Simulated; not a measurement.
# Nb(100) / 3 layers CaO / Nb(100) under bias, part 2 of 2

Wanted: I(V), the biased transmission and the potential profile of Nb(100) / 3 layers CaO / Nb(100).

unnamed code; plane-wave DFT, PBE+D3(BJ), PAW files; relaxation of a short slab with its lowest layers held; PAW set soft_1 (the session's first sound run).

So far. Step 2 (Relaxation of a short slab): The largest force component on a free atom ends at 0.0050 eV/Å, under the tolerance of 0.03, after 8 steps.

## (3) Under bias

Bulk layers are now laid under and over the relaxed middle, so that the leads repeat exactly. The density is solved on a 6×6 mesh with one point along the slab's normal, since vacuum closes the cell; the transmission takes a finer 16×16 mesh, because tunnelling weighs small parts of the zone. The current is taken at 300 K, and the energy step of 0.036 eV resolves that Fermi function; the density is filled with the wider smearing of 0.1 eV, which the coarser mesh needs. The outer part of each lead acts as a reservoir.

This step: plane-wave DFT, PBE, PAW files; density and current solved under bias between two reservoirs (Landauer), middle relaxed in a short slab, bulk layers laid on; PAW set soft_1.

System of this step: Nb(100) / 3 layers CaO / Nb(100). The cell holds 35 atoms: 29 Nb, 3 O and 3 Ca. Its edges and angles: a = 3.306 Å, b = 3.306 Å, c = 67.566 Å, α = 90.0°, β = 90.0°, γ = 90.0°. It derives from CaO and Nb. Regions: left lead, 15 atoms (15 Nb); barrier, 6 atoms (3 O and 3 Ca); right lead, 14 atoms (14 Nb). Vacuum lies along c.

The input, input.yaml:

```yaml
crystal:
  lattice:
    - [3.3063, 0.0, 0.0]
    - [0.0, 3.3063, 0.0]
    - [0.0, 0.0, 67.5655625449]
  atoms:
    - { symbol: Nb, position: [0.0, 0.0, 0.1036030744] }
    - { symbol: Nb, position: [0.5, 0.5, 0.1280704204] }
    - { symbol: Nb, position: [0.0, 0.0, 0.1525377665] }
    - { symbol: Nb, position: [0.5, 0.5, 0.1770051125] }
    - { symbol: Nb, position: [0.0, 0.0, 0.2014724586] }
    - { symbol: Nb, position: [0.5, 0.5, 0.2259398046] }
    - { symbol: Nb, position: [0.0, 0.0, 0.2504071507] }
    - { symbol: Nb, position: [0.5, 0.5, 0.2748744967] }
    - { symbol: Nb, position: [0.0, 0.0, 0.2993418428] }
    - { symbol: Nb, position: [0.5, 0.5, 0.3238091888] }
    - { symbol: Nb, position: [0.0, 0.0, 0.3482765349] }
    - { symbol: Nb, position: [0.5, 0.5, 0.3727438809] }
    - { symbol: Nb, position: [0.0, 0.0, 0.397211227] }
    - { symbol: Nb, position: [0.5, 0.5, 0.4211811852] }
    - { symbol: Nb, position: [0.0, 0.0, 0.443583799] }
    - { symbol: O, position: [0.0, 0.0, 0.4763988091] }
    - { symbol: Ca, position: [0.5, 0.5, 0.4764216834] }
    - { symbol: O, position: [0.5, 0.5, 0.5121941559] }
    - { symbol: Ca, position: [0.0, 0.0, 0.5121307944] }
    - { symbol: O, position: [0.0, 0.0, 0.5480325377] }
    - { symbol: Ca, position: [0.5, 0.5, 0.5478774664] }
    - { symbol: Nb, position: [0.0, 0.0, 0.5806956135] }
    - { symbol: Nb, position: [0.5, 0.5, 0.602788773] }
    - { symbol: Nb, position: [0.0, 0.0, 0.6272561191] }
    - { symbol: Nb, position: [0.5, 0.5, 0.6517234651] }
    - { symbol: Nb, position: [0.0, 0.0, 0.6761908112] }
    - { symbol: Nb, position: [0.5, 0.5, 0.7006581572] }
    - { symbol: Nb, position: [0.0, 0.0, 0.7251255033] }
    - { symbol: Nb, position: [0.5, 0.5, 0.7495928493] }
    - { symbol: Nb, position: [0.0, 0.0, 0.7740601954] }
    - { symbol: Nb, position: [0.5, 0.5, 0.7985275414] }
    - { symbol: Nb, position: [0.0, 0.0, 0.8229948875] }
    - { symbol: Nb, position: [0.5, 0.5, 0.8474622335] }
    - { symbol: Nb, position: [0.0, 0.0, 0.8719295796] }
    - { symbol: Nb, position: [0.5, 0.5, 0.8963969256] }
kpoints:
  mp_grid: { grid: [6, 6, 1] }
hamiltonian:
  xc: pbe
  pseudopotentials: { kind: paw, paw: { folder: soft_1 } }
scf:
  occupations: { method: fermi_dirac, width: 0.1 }
  max_iter: 80
output:
  current_voltage:
    leads: [[5, 7], [28, 30]]
    bias: [0.25, 0.5, 1.0]
    kmesh: [16, 16]
    de: 0.036
    electrode_ends: [14, 21]
  write_potential: true
  write_density: true
  volumetric_format: npy
  elf: true
```

Command:

```bash
$ dft run input.yaml --threads 4 --pin off --max-ram 15360MiB --backend cpu --events-out ev --progress --plain --runs-dir out
```

Numbers of over 12 decimals in the logs are rounded to 6 here.

Output:

```text
[...]
Crystal: 35 atoms, lattice volume = 738.601 Å³
Basis set: ecut = 420 eV, 14609 PW (Γ)
Bands: 255, of which v1, the nominal top of the filled ones, is band 213 counted from 1 (212 counted from 0)
Symmetry: 8 space group operations
[...]
k-points: 10 of 36
[...]
SCF iter   1: F=—  HF=-139200.864482 eV  |F-HF|=—  |Δ(HF+E_count)|=         —  Δρ=8.77e-2  dr2=9.43e2  ethr=3.10e-3  ⟨swp⟩=13.5  Hψ=14346  notcnv=0  defer=7
[...]
SCF iter  13: F=-139175.366557 eV  HF=-139175.366557 eV  |F-HF|=4.51e-8  |Δ(HF+E_count)|=   5.40e-8  Δρ=2.19e-6  dr2=7.53e-8  ethr=2.35e-11  ⟨swp⟩=17.0  Hψ=12011  notcnv=0
SCF 1 converged in 13 iterations: F = -139175.366557 eV  dr2 = 7.53e-8
[...]
bias +0 V, iteration  1: dr2 2.70e-1 eV, mean Fermi level 13.2667 eV
bias +0 V, iteration  2: dr2 3.20e-3 eV, mean Fermi level 13.2657 eV
bias +0 V, iteration  3: dr2 3.60e-4 eV, mean Fermi level 13.2664 eV
bias +0 V, iteration  4: dr2 3.87e-5 eV, mean Fermi level 13.2664 eV
bias +0 V, iteration  5: dr2 9.99e-6 eV, mean Fermi level 13.2665 eV
bias +0 V, iteration  6: dr2 1.44e-6 eV, mean Fermi level 13.2665 eV
bias +0 V, iteration  7: dr2 1.89e-7 eV, mean Fermi level 13.2666 eV
bias +0 V, iteration  8: dr2 4.05e-9 eV, mean Fermi level 13.2666 eV
bias +0.25 V, iteration  1: dr2 3.77e2 eV, mean Fermi level 13.2644 eV
bias +0.25 V, iteration  2: dr2 5.36e1 eV, mean Fermi level 13.2613 eV
bias +0.25 V, iteration  3: dr2 1.12e0 eV, mean Fermi level 13.2651 eV
bias +0.25 V, iteration  4: dr2 1.28e-2 eV, mean Fermi level 13.2653 eV
bias +0.25 V, iteration  5: dr2 7.88e-4 eV, mean Fermi level 13.2654 eV
bias +0.25 V, iteration  6: dr2 1.61e-4 eV, mean Fermi level 13.2654 eV
bias +0.25 V, iteration  7: dr2 1.29e-5 eV, mean Fermi level 13.2654 eV
bias +0.25 V, iteration  8: dr2 9.62e-7 eV, mean Fermi level 13.2654 eV
bias +0.25 V, iteration  9: dr2 1.99e-7 eV, mean Fermi level 13.2654 eV
bias +0.25 V, iteration 10: dr2 2.65e-8 eV, mean Fermi level 13.2654 eV
bias +0.5 V, iteration  1: dr2 1.78e-1 eV, mean Fermi level 13.2640 eV
bias +0.5 V, iteration  2: dr2 4.88e-2 eV, mean Fermi level 13.2632 eV
bias +0.5 V, iteration  3: dr2 8.66e-3 eV, mean Fermi level 13.2631 eV
bias +0.5 V, iteration  4: dr2 2.08e-4 eV, mean Fermi level 13.2629 eV
bias +0.5 V, iteration  5: dr2 2.35e-5 eV, mean Fermi level 13.2629 eV
bias +0.5 V, iteration  6: dr2 1.97e-6 eV, mean Fermi level 13.2630 eV
bias +0.5 V, iteration  7: dr2 4.76e-7 eV, mean Fermi level 13.2630 eV
bias +0.5 V, iteration  8: dr2 1.10e-7 eV, mean Fermi level 13.2630 eV
bias +0.5 V, iteration  9: dr2 2.94e-8 eV, mean Fermi level 13.2629 eV
bias +1 V, iteration  1: dr2 2.50e-1 eV, mean Fermi level 13.2586 eV
bias +1 V, iteration  2: dr2 3.12e-2 eV, mean Fermi level 13.2547 eV
bias +1 V, iteration  3: dr2 1.07e-2 eV, mean Fermi level 13.2545 eV
bias +1 V, iteration  4: dr2 2.26e-4 eV, mean Fermi level 13.2537 eV
bias +1 V, iteration  5: dr2 3.99e-5 eV, mean Fermi level 13.2538 eV
bias +1 V, iteration  6: dr2 9.07e-6 eV, mean Fermi level 13.2538 eV
bias +1 V, iteration  7: dr2 1.53e-6 eV, mean Fermi level 13.2538 eV
bias +1 V, iteration  8: dr2 1.61e-7 eV, mean Fermi level 13.2538 eV
bias +1 V, iteration  9: dr2 9.89e-9 eV, mean Fermi level 13.2538 eV
transmission: 230 of 2295 steps passed
transmission: 459 of 2295 steps passed
[...]
transmission: 2295 of 2295 steps passed
[...]
SCF converged after 13 iterations
Free energy (F): -139175.366557 eV
[...]
Internal energy: -139174.065023 eV  (E = F + TS)
E sigma→0 (E₀):  -139174.715790 eV
Entropy (-TS):   -1.301534 eV (-37.187 meV/atom)
Fermi energy:    13.261392 eV
[...]
--- Band table (eV; the first three rows and the last of 10) ---
  k-point 0: bands = [... 209 lower, 13.6081, 13.6387, 13.6387, 13.6480, 13.6563, 13.6999, 13.6999, 13.7708, ... 38 higher]
  k-point 1: bands = [... 209 lower, 13.3633, 13.3815, 13.3893, 13.4919, 13.4987, 13.5655, 13.6997, 13.7125, ... 38 higher]
  k-point 2: bands = [... 209 lower, 13.4354, 13.4430, 13.4877, 13.4946, 13.5181, 13.5861, 13.5955, 13.6103, ... 38 higher]
  k-point 9: bands = [... 209 lower, 13.3547, 13.3547, 13.6971, 13.6971, 13.8724, 13.8724, 14.1936, 14.1936, ... 38 higher]
--- Current–voltage curve ---
  leads      : [5, 7] from 7.00 to 26.84 and [28, 30] from 40.73 to 60.57 Å, reservoirs outside 19.62 and 47.94
  electrodes : end at 29.97 and 39.24 Å
  density    : 412 bands, filled at a thermal energy of 1.000e-1 eV; current at 300 K
  bias (V)   current (A)   every other point   every other energy   edges, levels   drop (V)   electrons moved   misfit (meV)   iterations
        +0      0.0000e0            0.0000e0             0.0000e0        0.0000e0     +0.000            0.00e0           33.7   8
     +0.25     1.4699e-6           9.3947e-7            1.4697e-6       1.7422e-8     +0.242           3.15e-3           35.2   10
      +0.5     2.0320e-6           1.5445e-6            2.0260e-6       2.8812e-9     +0.489           7.63e-3           36.1   9
        +1     2.7932e-6           2.4045e-6            2.7745e-6       3.4995e-8     +0.985           1.59e-2           38.1   9
  At 0 V the conductance is 8.0498e-6 S, 7.3638e13 S/m².
```

Elapsed: 42 min, on 4 threads of Arm Neoverse V1, shared host; peak memory 7.2 GiB.

This run has no spin polarisation although its electron count is odd.

This step gave:

```
free energy                               : -139175.3666 eV
energy at zero smearing                   : -139174.7158 eV
Fermi energy                              : 13.26 eV
conductance at 0 V                        : 7.36e13 S/m²
conductance at 0 V per cell               : 0.1039 G₀
current at 0.25 V                         : 1.47e-6 A
voltage drop at 0.25 V                    : 0.2425 V
current at 0.5 V                          : 2.03e-6 A
voltage drop at 0.5 V                     : 0.4887 V
current at 1 V                            : 2.79e-6 A
voltage drop at 1 V                       : 0.9855 V
cell area                                 : 10.93 Å²
I/V at the lowest positive bias, per cell : 0.07589 G₀
```

Cell area 10.932 Å². The current through one cell, I by bias:

```tsv
bias (V)	current through one cell, I (μA)
0.000	0
0.250	1.47
0.500	2.03
1.000	2.79
```

Curves for up to five of the biases; the window between the two Fermi levels is ±V/2. Table of transmission per spin, zone mean by energy, zero at the mean Fermi level; read off at these points:

```tsv
energy (eV)	0 V	0.25 V	0.5 V	1 V
-0.792	-	-	-	0.00879
-0.720	-	-	-	0.0111
-0.648	-	-	-	0.00849
-0.612	-	-	-	0.00949
-0.540	-	-	0.00849	0.0182
-0.468	-	-	0.0207	0.00934
-0.396	-	0.0169	0.0193	0.0119
-0.360	-	0.0191	0.0180	0.0273
-0.288	0.0295	0.0225	0.0234	0.0211
-0.216	0.0268	0.0278	0.0501	0.0328
-0.144	0.0335	0.0388	0.0566	0.0238
-0.108	0.0407	0.0805	0.0656	0.0212
-0.036	0.0657	0.0778	0.0558	0.0267
0.000	0.105	0.0890	0.0507	0.0297
0.036	0.150	0.0932	0.0551	0.0329
0.072	0.175	0.0773	0.0498	0.0361
0.108	0.157	0.0910	0.0461	0.0403
0.144	0.130	0.0873	0.0475	0.0469
0.216	0.202	0.0791	0.0571	0.0500
0.252	0.212	0.0882	0.0545	0.0533
0.288	0.205	0.0942	0.0583	0.0564
0.360	-	0.0894	0.0693	0.0549
0.396	-	0.0828	0.0745	0.0567
0.468	-	-	0.0844	0.0565
0.540	-	-	0.0917	0.0642
0.612	-	-	-	0.0736
0.648	-	-	-	0.0788
0.720	-	-	-	0.0637
0.792	-	-	-	0.0509
```

Table of open channels of the leads at 0 V, zone mean by energy, zero at the Fermi level:

```tsv
energy (eV)	channels left	channels right
-0.288	3.29	3.29
-0.252	3.21	3.21
-0.216	3.28	3.31
-0.180	3.00	3.00
-0.144	3.06	3.06
-0.108	3.01	2.98
-0.072	2.82	2.82
-0.036	2.65	2.65
0.000	2.57	2.57
0.036	2.51	2.51
0.072	2.48	2.48
0.108	2.36	2.36
0.144	2.23	2.23
0.180	2.18	2.18
0.216	2.09	2.09
0.252	2.01	2.01
0.288	1.87	1.87
```

The Hartree potential energy less that at 0 V, planar mean by z:

```tsv
z (Å)	0.25 V (eV)	0.5 V (eV)	1 V (eV)
0.0	-0.00246	-0.00415	-0.00987
2.5	0.0650	0.130	0.257
5.0	0.122	0.244	0.483
7.5	0.124	0.246	0.487
10.0	0.124	0.246	0.487
12.5	0.123	0.246	0.486
15.0	0.122	0.244	0.484
17.5	0.120	0.240	0.478
20.0	0.121	0.242	0.482
22.5	0.119	0.240	0.480
25.0	0.119	0.238	0.475
27.5	0.116	0.233	0.460
30.0	0.112	0.241	0.496
32.5	0.0571	0.150	0.347
35.0	-0.0337	-0.0544	-0.0396
37.5	-0.0907	-0.207	-0.405
40.0	-0.115	-0.243	-0.501
42.5	-0.121	-0.245	-0.500
45.0	-0.123	-0.248	-0.506
47.5	-0.122	-0.248	-0.506
50.0	-0.123	-0.249	-0.509
52.5	-0.124	-0.250	-0.509
55.0	-0.126	-0.253	-0.513
57.5	-0.126	-0.253	-0.512
60.0	-0.126	-0.253	-0.512
62.5	-0.127	-0.254	-0.511
65.0	-0.0714	-0.142	-0.284
```

ELF in the ca plane at fractional y = 0.000, with atoms of Nb and O and Ca within 0.2 Å of it. It is the smooth field of the valence electrons, not physical close to the nuclei.

Ten even steps from '0' (0.03) to '9' (0.85), each cell a mean:
```
58428879814999941897882585772332775862332675
76226999611799711699961267742452477632542477
32113565300133100356531123324553222224554222
32210111000000000011101223455444422345445432
43310000000000000000001334565445433455445543
22111333100000000133311122235554321234554321
54115888510476400588851145533553245423553245
78427989713999931798982487862442587852432587
27538748825999951884782572572232752761322662
```
Columns run along c (16.0 Å, from fractional 0.45 to 0.68 of the cell), rows up along a (3.3 Å). Atoms in or near the plane, at fractional coordinates: O at (0.48, 0.00), Ca at (0.51, 0.00), O at (0.55, 0.00), Nb at (0.58, 0.00), Nb at (0.63, 0.00), Nb at (0.68, 0.00).

Electrostatic potential energy in the ca plane at fractional y = 0.000, with atoms of Nb and O and Ca within 0.2 Å of it. With pseudopotentials it is smooth inside the atoms' cores, unlike the true potential.

Ten even steps from '0' (-55 eV) to '9' (15 eV), each cell a mean:
```
58998510048997300268743599730048995348851003
79999743479998633579987899864578998789974346
99999987899999877899999999988889999999998789
99999999999999999999999999999999999999999999
99999999999999999999999999999999999999999999
99999998999999998999999999999999999999999899
89999865689999755689999999986789999999986568
69999621258998411369855799852258996569962115
48998400038997200158732589720037984237840003
```
Columns run along c (16.0 Å, from fractional 0.36 to 0.59 of the cell; values clipped at the 3rd and 97th percentile), rows up along a (3.3 Å). Atoms in or near the plane, at fractional coordinates: Nb at (0.40, 0.00), Nb at (0.44, 0.00), O at (0.48, 0.00), Ca at (0.51, 0.00), O at (0.55, 0.00), Nb at (0.58, 0.00).

Valence density in the ca plane at fractional y = 0.000, with atoms of Nb and O and Ca within 0.2 Å of it. It is the smooth field of the valence electrons, not physical close to the nuclei.

Ten even steps from '0' (0.0 e/Å³) to '9' (7.5 e/Å³), each cell a mean:
```
56630000146630000256520147510026741002762014
23310000013310000123200012100002210000110001
00000000000000000000000000000000000000000000
00000000000000000000000000000000000000000000
00000000000000000000000000000000000000000000
00000000000000000000000000000000000000000000
11100000011100000011100000000001100000000000
35520000135520000145410024300014520001431003
56630000156641000266620159610037851003982014
```
Columns run along c (16.0 Å, from fractional 0.34 to 0.58 of the cell), rows up along a (3.3 Å). Atoms in or near the plane, at fractional coordinates: Nb at (0.35, 0.00), Nb at (0.40, 0.00), Nb at (0.44, 0.00), O at (0.48, 0.00), Ca at (0.51, 0.00), O at (0.55, 0.00).

The biased cycles converged, and the potential of a lead differs from one period to the next by at most 38 meV, within some hundredths of an eV as wanted.

By hand: at 1 V the transmission averages 0.0357 per spin between −V/2 and V/2, so I ≈ G0 T V = 7.748×10⁻⁵ S × 0.0357 × 1 V = 2.8e-6 A, against 2.8e-6 A from the program's sum.

## (4) Slope of the curve

This step: plane-wave DFT, PBE, PAW files; density and current solved under bias between two reservoirs (Landauer), differences of the sweep; PAW set soft_1.

The dI/dV by differences by bias:

```tsv
bias (V)	dI/dV by differences (G0 a cell)
0.125	0.0759
0.375	0.0290
0.750	0.0196
```

## (5) Outcome

```yaml
conductance_at_0_v: 7.4e13 S/m²
current_density_at_0p25_v: 1.34e13 A/m²
current_density_at_0p5_v: 1.86e13 A/m²
current_density_at_1_v: 2.56e13 A/m²
voltage_drop_at_1_v: 0.985 V
```

The junction passes 2.6e13 A/m² at 1 V and has a conductance of 7.4e13 S/m² at 0 V. With 0.10 G0 per surface cell the junction lies between tunnelling and contact. 98.5 % of the bias falls between the cuts in the two leads at 1 V, the rest at the reservoirs. I/V changes by a factor of 0.48 from 0.25 to 1 V: the curve is sublinear. The conductance at 0 V is 1.4 times I/V at 0.25 V: the 0 V transmission averaged over ±0.125 eV is 0.11; the step from there to 0.076 is the change of the transmission under bias. On every other k-point the current differs by up to 36 % (at 0.25 V), so the mesh isn't converged. So thin a layer is no tunnel barrier yet. The CaO is strained by -2.8 % in plane.

[Logs are printed without paths, hosts, clocks, repeated set-up lines and the standing remarks that a program may print on its own settings, such as how far it seeks lower states.]

[Hosts, paths, dates, database ids (printed as entryN), source tags and the programs' standing remarks are cut or masked in the printed files.]
